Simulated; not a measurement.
Entries from a set of simulations; values are calculated unless marked as measured.

**Current across vacuum gaps: Ag(110) / 4.0 Å vacuum / Ag(110) and others**

The cell holds 34 atoms: 34 Ag. Its edges and angles: a = 2.889 Å, b = 4.086 Å, c = 64.230 Å, α = 90.0°, β = 90.0°, γ = 90.0°. It derives from Ag. Regions: left lead, 17 atoms (17 Ag); right lead, 17 atoms (17 Ag). Vacuum lies along c.

- method: plane-wave DFT, PBE, PAW files; density and current solved under bias between two reservoirs (Landauer), atoms on ideal sites; PAW set soft_1 (and 2 further levels or steps)
- program: unnamed code
- settings of one run: cutoff 420 eV, 7×5×1 k-mesh, Fermi-Dirac occupations, smearing width 0.1 eV, left face Ag(110), right face Ag(110), gap 4 A, plane to plane, PAW set soft 1
- cost: 2 runs, 38 min in all on 4 threads of Arm Neoverse V2, shared host (the runs of this entry)
- notes: The program’s warnings: xc potential rough in thin density. That is far under a work function; overlap of the surface potentials can’t be assumed to explain it, and resonant states of the two faces may carry the current. On every other k-point the current at 4 Å differs by up to 2.6 % (at 0.4 V), a sign, though no proof, that the mesh serves.
- I/V at 0.4 V, gap 4 Å: 0.2946 G0 per cell
- I/V at 0.4 V, gap 5.5 Å: 0.02910 G0 per cell
- decay constant β between the two widest gaps: 1.54 Å⁻¹
- apparent barrier ħ²β²/8m from the widest gaps: 2.27 eV

Between the two widest gaps the current (at 0.4 V) falls by a factor of 4.7 per ångström (β = 1.5 Å⁻¹), an apparent barrier of 2.3 eV. The gaps are counted from plane to plane of nuclei.

[Hosts, paths, dates, database ids (printed as entryN), source tags and the programs' standing remarks are cut or masked in the printed files.]
